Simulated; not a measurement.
**What do other settings change for C(111) slab, H on the bottom face (80 atoms)?**

The cell holds 80 atoms: 64 C and 16 H. Cell: a = 10.089 Å, b = 10.089 Å, c = 15.664 Å, α = 90.0°, β = 90.0°, γ = 120.0°. It derives from C (diamond-structure). Diamond-structure C (a = 3.567 Å), (111) slab of 4 atomic planes, 4 x 4 surface cells, H on the broken bonds of the bottom face, 12 Å of vacuum; displaced by a Gaussian of 0.02 Å. Regions: slab, 64 atoms (64 C); hydrogen, 16 atoms (16 H). Vacuum lies along c.

Geometry: as in the input.

Reference run: Kohn-Sham DFT, PBE+D4, PAW (set soft_2), plane waves, cutoff 420 eV, k-mesh 2×2×1, gaussian smearing of 0.05 eV.

| Property | Result |
| --- | --- |
| r.m.s. force component | 1.808 eV/Å |
| spacing of highest filled and lowest empty level | 0.0024 eV |
| SCF cycles | 20 |
| time | 34 s on 4 threads of Intel Xeon 6975P-C (Granite Rapids), shared host |

**Question.** The same geometry is run again with each of these changes. How far do the results move, and how long does each run take?
- dispersion D3(BJ)+ATM
- accuracy high
- functional revPBE+D4
- own harder PAW set (820 eV)
- scf.mixing.algorithm = "anderson", scf.mixing.beta = 0.2, scf.mixing.ndim = 4 and total_charge = 1

Differences are against the plane-wave reference (Kohn-Sham DFT, PBE+D4, PAW (set soft_2), plane waves), whose r.m.s. force component is 1.81 eV/Å. Energies are set beside the reference only for runs with its functional, potentials and electron count. Times are for 4 threads of Intel Xeon 6975P-C (Granite Rapids), shared host. The reference's time includes ELF and grids, which some other runs skip.

| run | Δ force, r.m.s. (meV/Å) | share of r.m.s. force (%) | Δ energy (meV/atom) | cycles | time | host memory (GiB) |
| --- | --- | --- | --- | --- | --- | --- |
| reference | - | - | - | 20 | 34 s | 5.6 |
| dispersion D3(BJ)+ATM | 16.0 | 0.887 | - | 20 | 31 s | 5.6 |
| accuracy high | 0.027 | 0.0015 | 0 | 19 | 28 s | 5.7 |
| functional revPBE+D4 | 33.5 | 1.85 | - | 19 | 33 s | 5.6 |
| own harder PAW set (820 eV) | 2.13 | 0.118 | - | 20 | 88 s | 6.0 |
| scf.mixing.algorithm = "anderson", scf.mixing.beta = 0.2, scf.mixing.ndim = 4 and total_charge = 1 | 131 | 7.24 | - | 35 | 38 s | 5.6 |

Among the changes of functional, dispersion, potentials or spin set against this reference, functional revPBE+D4 moves the forces most, by 33 meV/Å r.m.s. (1.9 %). The setting accuracy high changes forces by 0.027 meV/Å r.m.s. The slab bears a dipole and has periodic images along its normal, so a spurious field crosses the vacuum. The main run has no spin polarisation, so any moments at edges, vacancies or dangling bonds can't form in it.

[Hosts, paths, dates, database ids (printed as entryN), source tags and the programs' standing remarks are cut or masked in the printed files.]
